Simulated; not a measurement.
# Molecular dynamics of a frame of liquid (Cs,Li)F from 1000 K, run at 300 K (112 atoms), part 3 of 3

How do the atoms of a frame of liquid (Cs,Li)F from 1000 K, run at 300 K (112 atoms) move, and what local order do they keep?

Kohn-Sham DFT, RPBE, PAW (set soft_2), plane waves.

The cell: 22 Cs, 34 Li and 56 F. The network of bonds at the start is that of the classical potential that made the cell. The cell was made at 1000 K but the dynamics is set to 300 K: the trajectory isn't one at 1000 K. The ion parameters were fitted for water, not for melts. Sampling is at Γ alone, for a cell whose shortest periodic width is 13 Å.

So far, density (g/cm³): step 4 (distances and neighbours late in the run) 2.95.

## (5) Single point at the last frame

The last frame is solved once more, with the analyses that the dynamics left out.

Input file input.yaml:

```yaml
crystal:
  lattice:
    - [13.34624, 0.0, 0.0]
    - [0.0, 13.34624, 0.0]
    - [0.0, 0.0, 13.34624]
  atoms:
    - { symbol: Cs, position: [0.50319, 0.09376, 0.26808] }
    - { symbol: Cs, position: [0.92822, 0.70754, 0.04188] }
    - { symbol: Cs, position: [0.7045, 0.54041, 0.17854] }
    - { symbol: Cs, position: [0.46522, 0.73329, 0.76411] }
    - { symbol: Cs, position: [0.27714, 0.12667, 0.84178] }
    - { symbol: Cs, position: [0.45256, 0.34693, 0.02083] }
    - { symbol: Cs, position: [0.99014, 0.86955, 0.55553] }
    - { symbol: Cs, position: [0.0326, 0.25194, 0.06723] }
    - { symbol: Cs, position: [0.77831, 0.30015, 0.99273] }
    - { symbol: Cs, position: [0.91715, 0.20906, 0.35025] }
    - { symbol: Cs, position: [0.22869, 0.71567, 0.55234] }
    - { symbol: Cs, position: [0.23347, 0.06756, 0.39137] }
    - { symbol: Cs, position: [0.81764, 0.0257, 0.70498] }
    - { symbol: Cs, position: [0.52782, 0.74085, 0.30476] }
    - { symbol: Cs, position: [0.05882, 0.16987, 0.64179] }
    - { symbol: Cs, position: [0.50642, 0.38879, 0.7272] }
    - { symbol: Cs, position: [0.7351, 0.5477, 0.81067] }
    - { symbol: Cs, position: [0.90489, 0.4017, 0.59144] }
    - { symbol: Cs, position: [0.42516, 0.67337, 0.03349] }
    - { symbol: Cs, position: [0.68331, 0.82551, 0.61379] }
    - { symbol: Cs, position: [0.23315, 0.38762, 0.59687] }
    - { symbol: Cs, position: [0.43274, 0.96319, 0.56074] }
    - { symbol: Li, position: [0.19416, 0.36973, 0.90381] }
    - { symbol: Li, position: [0.24505, 0.59122, 0.2305] }
    - { symbol: Li, position: [0.68651, 0.27206, 0.23981] }
    - { symbol: Li, position: [0.77349, 0.05973, 0.13238] }
    - { symbol: Li, position: [0.64187, 0.83331, 0.99957] }
    - { symbol: Li, position: [0.24018, 0.36664, 0.14523] }
    - { symbol: Li, position: [0.26115, 0.56347, 0.81093] }
    - { symbol: Li, position: [0.65899, 0.18841, 0.57172] }
    - { symbol: Li, position: [0.90708, 0.66026, 0.36251] }
    - { symbol: Li, position: [0.45971, 0.95072, 0.86765] }
    - { symbol: Li, position: [0.71318, 0.88112, 0.16664] }
    - { symbol: Li, position: [0.80352, 0.83494, 0.35065] }
    - { symbol: Li, position: [0.21111, 0.78971, 0.87091] }
    - { symbol: Li, position: [0.11743, 0.92996, 0.06423] }
    - { symbol: Li, position: [0.83486, 0.79088, 0.84014] }
    - { symbol: Li, position: [0.60343, 0.09268, 0.99403] }
    - { symbol: Li, position: [0.54175, 0.60746, 0.53003] }
    - { symbol: Li, position: [0.99981, 0.66824, 0.7502] }
    - { symbol: Li, position: [0.89126, 0.45285, 0.28116] }
    - { symbol: Li, position: [0.29719, 0.86062, 0.24049] }
    - { symbol: Li, position: [0.0262, 0.46151, 0.82063] }
    - { symbol: Li, position: [0.04574, 0.89826, 0.83823] }
    - { symbol: Li, position: [0.07269, 0.52536, 0.24564] }
    - { symbol: Li, position: [0.96876, 0.9413, 0.26335] }
    - { symbol: Li, position: [0.55223, 0.41032, 0.39497] }
    - { symbol: Li, position: [0.45121, 0.22372, 0.53542] }
    - { symbol: Li, position: [0.13774, 0.35167, 0.3227] }
    - { symbol: Li, position: [0.73651, 0.01703, 0.34985] }
    - { symbol: Li, position: [0.81266, 0.01014, 0.95861] }
    - { symbol: Li, position: [0.19234, 0.55707, 0.02017] }
    - { symbol: Li, position: [0.57401, 0.09644, 0.79434] }
    - { symbol: Li, position: [0.7009, 0.55995, 0.44058] }
    - { symbol: Li, position: [0.22857, 0.11261, 0.15133] }
    - { symbol: Li, position: [0.08289, 0.76424, 0.28128] }
    - { symbol: F, position: [0.71358, 0.15449, 0.31847] }
    - { symbol: F, position: [0.17368, 0.06742, 0.03566] }
    - { symbol: F, position: [0.61696, 0.47202, 0.98067] }
    - { symbol: F, position: [0.56375, 0.96678, 0.73511] }
    - { symbol: F, position: [0.70348, 0.10594, 0.8613] }
    - { symbol: F, position: [0.57667, 0.19885, 0.68694] }
    - { symbol: F, position: [0.59088, 0.35136, 0.28627] }
    - { symbol: F, position: [0.79473, 0.93556, 0.46586] }
    - { symbol: F, position: [0.54946, 0.13143, 0.50137] }
    - { symbol: F, position: [0.11149, 0.83663, 0.95679] }
    - { symbol: F, position: [0.65991, 0.16637, 0.10308] }
    - { symbol: F, position: [0.80266, 0.20655, 0.58283] }
    - { symbol: F, position: [0.76248, 0.71073, 0.40499] }
    - { symbol: F, position: [0.32406, 0.42878, 0.86701] }
    - { symbol: F, position: [0.488, 0.35783, 0.50015] }
    - { symbol: F, position: [0.69744, 0.76934, 0.88406] }
    - { symbol: F, position: [0.49416, 0.09999, 0.90822] }
    - { symbol: F, position: [0.26072, 0.65598, 0.90419] }
    - { symbol: F, position: [0.89219, 0.65515, 0.84682] }
    - { symbol: F, position: [0.84311, 0.97452, 0.21637] }
    - { symbol: F, position: [0.20039, 0.50138, 0.30559] }
    - { symbol: F, position: [0.02027, 0.38712, 0.26056] }
    [... 28 atom lines left out ...]
    - { symbol: F, position: [0.08519, 0.70259, 0.39549] }
    - { symbol: F, position: [0.09309, 0.86902, 0.19525] }
    - { symbol: F, position: [0.8922, 0.90307, 0.89575] }
    - { symbol: F, position: [0.11936, 0.31957, 0.78875] }
    - { symbol: F, position: [0.64041, 0.57953, 0.6062] }
    - { symbol: F, position: [0.20412, 0.26586, 0.22689] }
kpoints:
  mp_grid: { grid: [1, 1, 1] }
hamiltonian:
  xc: rpbe
scf:
  occupations: { method: fixed }
output:
  forces: true
  stress: true
  populations: true
  dos:
    method: { smearing: { sigma: 0.1 } }
    de: 0.1
    projected: { site_lists: { Cs: [Cs], F: [F], Li: [Li] } }
  eigenvalues: true
  write_density: true
  write_potential: true
  volumetric_format: npy
  elf: true
```

Command:

```bash
dft run input.yaml --threads 4 --pin off --max-ram 8192MiB --backend cpu --events-out ev --progress --plain --runs-dir out
```

Numbers of over 12 decimals in the logs are rounded to 6 here.

The program printed:

```text
[...]
Crystal: 112 atoms, lattice volume = 2377.261 Å³
Basis set: ecut = 420 eV, 46585 PW (Γ), exchange–correlation on 180×180×180 points (8 copies of the dense FFT grid, shifted against one another)
Bands: 458, of which v1, the nominal top of the filled ones, is band 346 counted from 1 (345 counted from 0)
Symmetry: 1 space group operations
[...]
k-points: 1
[...]
SCF iter   1: F=—  HF=-177484.107437 eV  |F-HF|=—  |Δ(HF+E_count)|=         —  Δρ=3.96e-3  dr2=3.92e-1  ethr=1.77e-3  ⟨swp⟩=5.0  Hψ=1633  notcnv=0  defer=110
[...]
SCF iter   9: F=-177484.020244 eV  HF=-177484.020244 eV  |F-HF|=2.27e-8  |Δ(HF+E_count)|=   3.65e-7  Δρ=1.34e-6  dr2=3.41e-8  ethr=1.45e-11  ⟨swp⟩=19.0  Hψ=4016  notcnv=0
SCF 1 converged in 9 iterations: F = -177484.020244 eV  dr2 = 3.41e-8
[...]
WARN: The input density's exchange-correlation potential varies sharply where the density is thin. Do not read a vacuum level from v_tot or v_xc, or from such a field of the output density. On a cell that repeats whose density bears no net charge and no dipole along the vacuum's axis use v_es (v_loc + v_h of the components); [...]
SCF converged after 9 iterations
Free energy (F): -177484.020244 eV
[...]
Internal energy: -177484.020244 eV  (E = F + TS)
E sigma→0 (E₀):  -177484.020244 eV
Fermi energy:    0.626557 eV
[...]
--- Forces (eV/Å), atoms counted from 1 ---
  atom   1  Cs     0.17373520    -0.04280149     0.09024566
  atom   2  Cs     0.48357335     0.17548473     0.46137742
  atom   3  Cs    -0.47528231     0.17348553    -0.14696533
  atom   4  Cs     0.10682888    -0.15175866     0.17666130
  atom   5  Cs    -0.08767315    -0.21085002     0.11543909
  atom   6  Cs    -0.00729681     0.00857432     0.18307172
  atom   7  Cs     0.28110834    -0.06052669    -0.54215543
  atom   8  Cs     0.26388698    -0.02119437    -0.10848821
  atom   9  Cs    -0.14296491     0.12172908    -0.67345655
  atom  10  Cs     0.04696584    -0.22062267     0.34952480
  atom  11  Cs     0.36899841    -0.35224425     0.02416464
  atom  12  Cs    -0.32829908     0.35665177     0.49269463
  atom  13  Cs    -0.06013852     0.51149093     0.29547427
  atom  14  Cs    -0.39426905     0.14035713     0.34917460
[...]
atom 111  F      0.57025027    -0.19665839     0.15039430
  atom 112  F     -0.03405848    -0.66710838     0.44200688
  max |Σ_I F_I| component: 3.65e-5 eV/Å
--- Stress (GPa, compression-positive) ---
        0.562164       0.076049       0.182020
        0.076053       0.092379      -0.139379
        0.182023      -0.139375       0.625746
  P = ⅓ Tr σ = 0.4268 GPa (4.268 kbar)
--- Band table (eV) ---
[...]
--- Löwdin populations: 112 sites ---
  site symbol       q [e]
     0     Cs      8.0563
     1     Cs      8.0529
     2     Cs      8.0510
[...]
111      F      7.7698
  spilling = 0.006136 (of n_electrons = 692.000000)
```

It took 43 s on 4 threads of Arm Neoverse V2, shared host; peak memory 3.1 GiB.

The program notes that the exchange-correlation potential is rough where the density is thin.

Numbers from this run:

```
free energy                                      : -177484.0202 eV
free energy per atom                             : -1584.6788 eV/atom
SCF cycles                                       : 9
pressure                                         : 0.4268 GPa
r.m.s. force component                           : 0.3509 eV/Å
longest force                                    : 1.665 eV/Å
Fermi energy                                     : 0.6266 eV
gap (highest filled to lowest empty level) : 4.816 eV
spilling of the projection                       : 0.006136
```

Neighbours are counted within 2.46 Å (F-Li), 4.00 Å (F-Cs), the cutoffs taken from the dynamics.

Length of the force by element and coordination:

```
element  coordination  atoms  mean length of the force (eV/Å)  spread  least   most
     Cs           all     22                            0.469   0.206  0.183  0.981
     Cs             5      3                            0.391   0.171  0.206  0.618
     Cs             6      6                            0.491   0.160  0.279  0.699
     Cs             7      7                            0.489   0.271  0.183  0.981
     Cs             8      5                            0.416   0.131  0.256  0.594
     Cs             9      1                            0.691       0  0.691  0.691
      F           all     56                            0.566   0.272  0.172   1.67
      F             3      2                             1.11   0.557  0.550   1.67
      F             4     17                            0.572   0.161  0.330   1.02
      F             5     23                            0.557   0.290  0.172   1.26
      F             6     14                            0.496   0.188  0.178  0.820
     Li           all     34                            0.580   0.249  0.164   1.30
     Li             3     12                            0.590   0.229  0.164  0.928
     Li             4     22                            0.575   0.258  0.199   1.30
```

Löwdin charges by element and coordination (they lack the spilled electrons, 0.038 e an atom on average):

```
element  coordination  atoms  mean charge (e)  spread   least    most
     Cs           all     22            0.938  0.0085   0.925   0.951
     Cs             5      3            0.933  0.0058   0.926   0.941
     Cs             6      6            0.932  0.0075   0.925   0.943
     Cs             7      7            0.936  0.0065   0.927   0.944
     Cs             8      5            0.947  0.0037   0.941   0.951
     Cs             9      1            0.947       0   0.947   0.947
      F           all     56           -0.776  0.0097  -0.799  -0.749
      F             3      2           -0.774  0.0035  -0.778  -0.771
      F             4     17           -0.777  0.0072  -0.790  -0.761
      F             5     23           -0.773  0.0099  -0.790  -0.749
      F             6     14           -0.781  0.0105  -0.799  -0.763
     Li           all     34            0.797  0.0122   0.767   0.831
     Li             3     12            0.804  0.0123   0.786   0.831
     Li             4     22            0.792  0.0097   0.767   0.807
```

States in the cell by windows of 1 eV, zero at the Fermi level; the larger projections on atomic orbitals stand beside the total:

```
from (eV)  to (eV)  total    F p  Cs p
      -10       -8    0.0    0.0   0.0
       -8       -7    0.2    0.0   0.2
       -7       -6   69.3    1.8  66.6
       -6       -5   62.4    2.1  59.7
       -5       -3    0.0    0.0   0.0
       -3       -2   44.3   42.1   0.3
       -2       -1  149.3  143.2   1.5
       -1        0  141.5  136.7   2.1
        0        1    0.9    0.9   0.0
        1        4    0.0    0.0   0.0
        4        5    2.0    0.0   0.0
```

With fixed occupations the program's Fermi level is the highest filled level; weight inside the gap is the broadening of levels at its edges.

Between -26 and -10 eV lie 156 more states.

The stored curve holds about 624 of the 692 electrons; the rest, give or take the few that broadening carries across the Fermi level, lie in deeper levels below its range.

The levels nearest the highest filled one (over half full), pooled over k-points and spins:

```
level less the highest filled one (eV)  occupation
                                -0.230           2
                                -0.168           2
                                -0.154           2
                                -0.140           2
                               -0.0399           2
                                     0           2
                                  4.82           0
                                  5.46           0
                                  5.57           0
                                  5.76           0
                                  5.83           0
                                  5.99           0
```

Valence density in the ab plane at fractional z = 0.033, with atoms of Cs and Li and F within 0.2 Å of it. It is the smooth field of the valence electrons, not physical close to the nuclei.

Values in units of 1e0 e/Å³, 13 rows by 16 columns, each cell a mean:
```
0.0 0.4 0.4 0.0 0.0 0.0 0.0 0.0 0.0 0.1 3.1 4.7 0.2 0.0 0.0 0.0
0.0 0.2 0.2 0.0 0.0 0.0 0.0 0.1 0.2 0.1 0.4 0.2 0.0 0.0 0.0 0.0
0.1 0.1 0.1 0.0 0.0 0.0 0.1 0.1 0.1 0.1 0.5 0.0 0.0 0.1 0.3 0.3
0.3 0.0 0.0 0.0 0.0 0.3 0.8 0.8 0.2 0.0 0.0 0.0 0.0 0.4 0.8 0.9
0.2 0.0 0.0 0.0 0.0 0.4 0.8 0.8 0.3 0.0 0.0 0.0 0.0 0.2 0.7 0.7
0.0 0.0 0.7 2.1 0.1 0.1 0.2 0.2 0.0 0.0 0.0 0.0 0.0 0.0 0.0 0.0
0.0 0.1 0.1 0.2 0.1 0.1 0.0 0.0 0.1 0.5 0.5 0.1 0.0 0.0 0.0 0.0
0.0 0.0 0.0 0.0 0.1 0.1 0.5 0.7 0.3 0.2 0.2 0.1 0.1 0.1 0.0 0.0
0.4 0.2 0.1 2.3 2.1 0.2 0.9 0.7 0.7 0.1 0.0 0.5 0.9 0.6 0.1 0.1
1.0 0.8 0.2 2.7 2.4 0.1 0.3 0.5 0.2 0.0 0.1 0.5 0.9 0.6 0.1 0.6
0.6 0.4 0.1 0.1 0.0 0.0 0.0 0.0 0.0 0.1 0.2 0.1 0.1 0.2 0.3 0.3
0.0 0.1 2.7 1.8 0.1 0.0 0.0 0.0 0.0 0.3 0.2 0.1 0.1 1.9 6.1 0.4
0.0 0.1 3.1 2.0 0.1 0.0 0.0 0.0 0.0 0.1 0.5 0.6 0.1 0.3 0.7 0.1
```
Columns run along a (13.3 Å), rows up along b (13.3 Å). Atoms in or near the plane, at fractional coordinates: Cs at (0.93, 0.71), Cs at (0.45, 0.35), Cs at (0.43, 0.67), Li at (0.19, 0.56), F at (0.17, 0.07), F at (0.89, 0.10), F at (0.24, 0.30), F at (0.69, 0.96).

ELF in the ab plane at fractional z = 0.033, with atoms of Cs and Li and F within 0.2 Å of it. It is the smooth field of the valence electrons, not physical close to the nuclei.

Values, 13 rows by 16 columns, each cell a mean:
```
0.00 0.18 0.20 0.12 0.02 0.00 0.02 0.12 0.13 0.16 0.74 0.74 0.35 0.01 0.02 0.01
0.05 0.22 0.20 0.06 0.00 0.00 0.06 0.40 0.55 0.11 0.26 0.30 0.09 0.01 0.02 0.02
0.15 0.29 0.31 0.07 0.00 0.13 0.28 0.20 0.20 0.05 0.18 0.04 0.01 0.30 0.65 0.61
0.62 0.03 0.02 0.01 0.03 0.64 0.73 0.73 0.43 0.04 0.14 0.05 0.06 0.74 0.54 0.58
0.43 0.03 0.03 0.01 0.03 0.65 0.57 0.64 0.65 0.03 0.01 0.01 0.04 0.61 0.80 0.81
0.03 0.02 0.27 0.61 0.07 0.15 0.47 0.52 0.15 0.12 0.08 0.03 0.02 0.07 0.31 0.26
0.06 0.24 0.16 0.10 0.29 0.28 0.05 0.11 0.12 0.63 0.56 0.08 0.01 0.00 0.00 0.00
0.04 0.15 0.10 0.07 0.08 0.10 0.65 0.79 0.44 0.33 0.38 0.14 0.39 0.33 0.04 0.01
0.69 0.45 0.16 0.67 0.64 0.25 0.77 0.34 0.82 0.18 0.10 0.74 0.81 0.82 0.20 0.44
0.66 0.82 0.25 0.68 0.70 0.16 0.62 0.77 0.53 0.07 0.10 0.61 0.81 0.76 0.17 0.79
0.77 0.60 0.12 0.12 0.12 0.02 0.04 0.07 0.02 0.16 0.48 0.21 0.22 0.25 0.31 0.39
0.06 0.22 0.67 0.65 0.20 0.00 0.01 0.06 0.03 0.18 0.16 0.12 0.11 0.69 0.73 0.43
0.01 0.32 0.70 0.69 0.22 0.00 0.00 0.02 0.01 0.08 0.40 0.48 0.13 0.35 0.55 0.26
```
Columns run along a (13.3 Å), rows up along b (13.3 Å). Atoms in or near the plane, at fractional coordinates: Cs at (0.93, 0.71), Cs at (0.45, 0.35), Cs at (0.43, 0.67), Li at (0.19, 0.56), F at (0.17, 0.07), F at (0.89, 0.10), F at (0.24, 0.30), F at (0.69, 0.96).

Mean Löwdin charges: Cs +0.94, F -0.78, Li +0.80 e (they miss 0.61 % of the electrons, so they add up to more than the cell's charge).

Local excerpt of 10 atoms (numbers count through the whole input) about Li47, whose charge lies farthest from its element's mean; x, y, z are measured from there.

```
atom      x      y      z  distance (Å)  bonds  Löwdin charge (e)     Fx     Fy  Fz (eV/Å)
Li47   0.00   0.00   0.00          0.00      3               0.83  -0.35   0.06       0.33
 F63   0.52  -0.79  -1.45          1.73      5              -0.79  -0.09  -0.07      -0.70
 F71  -0.86  -0.70   1.40          1.79      4              -0.78  -0.29  -0.33       0.37
 F79   0.19   1.86   0.16          1.87      5              -0.78   0.37  -0.05      -0.17
Li54   1.98   2.00   0.61          2.88      4               0.79   0.64   0.16       0.49
Li39  -0.14   2.63   1.80          3.19      3               0.80  -0.83   0.24      -0.01
Li25   1.79  -1.85  -2.07          3.30      4               0.78   0.37  -0.22       0.27
Li48  -1.35  -2.49   1.87          3.40      3               0.79   0.63   0.16       0.02
 F82   3.46   0.77   0.43          3.57      5              -0.77  -0.28   0.58      -0.65
F111   1.18   2.26   2.82          3.80      6              -0.78   0.57  -0.20       0.15
```

The column of bonds counts only the pairs F-Li within 2.46 Å, F-Cs within 4.00 Å; other neighbours, such as metal atoms beside each other in a compound, aren't counted, and periodic images can show an atom twice.

## (6) Results

- mean temperature, second half: 412.3 K
- temperature swing, second half: 12.75 K
- free energy per atom: -1584.6788 eV/atom
- pressure: 0.4268 GPa
- r.m.s. force component: 0.3509 eV/Å
- gap (highest filled to lowest empty level): 4.816 eV
- wall time of the 3 DFT runs: 37 min

In words: Over the second half of 140 fs the temperature averages 412 K with swings of 13 K r.m.s. The mean temperature of 412 K lies well off the 300 K of the input, so the thermostat hasn't yet brought the run to equilibrium. The count of bonds goes from 269 in the first frame to 273 in the last, by one set of cutoffs: 17 pairs passed out of them and 21 came within. The run spans 0.14 ps, too short for its means to be equilibrium values. With the cutoffs above, 32 % of Cs atoms have 7, 41 % of F atoms have 5 and 65 % of Li atoms have 4 bonded neighbours. Between filled and empty levels lie 4.82 eV (at Γ alone); a semilocal functional tends to put such gaps too low. In a disordered cell it changes from sample to sample and from frame to frame.

What to keep in mind: The network of bonds at the start is that of the classical potential that made the cell; in DFT 17 of its 269 bonded pairs passed out of the cutoffs and 21 came within them. The pressure of a single frame lacks the kinetic term, about 0.27 GPa here.

[Logs are printed without paths, hosts, clocks, repeated set-up lines and the standing remarks that a program may print on its own settings, such as how far it seeks lower states.]

[Hosts, paths, dates, database ids (printed as entryN), source tags and the programs' standing remarks are cut or masked in the printed files.]
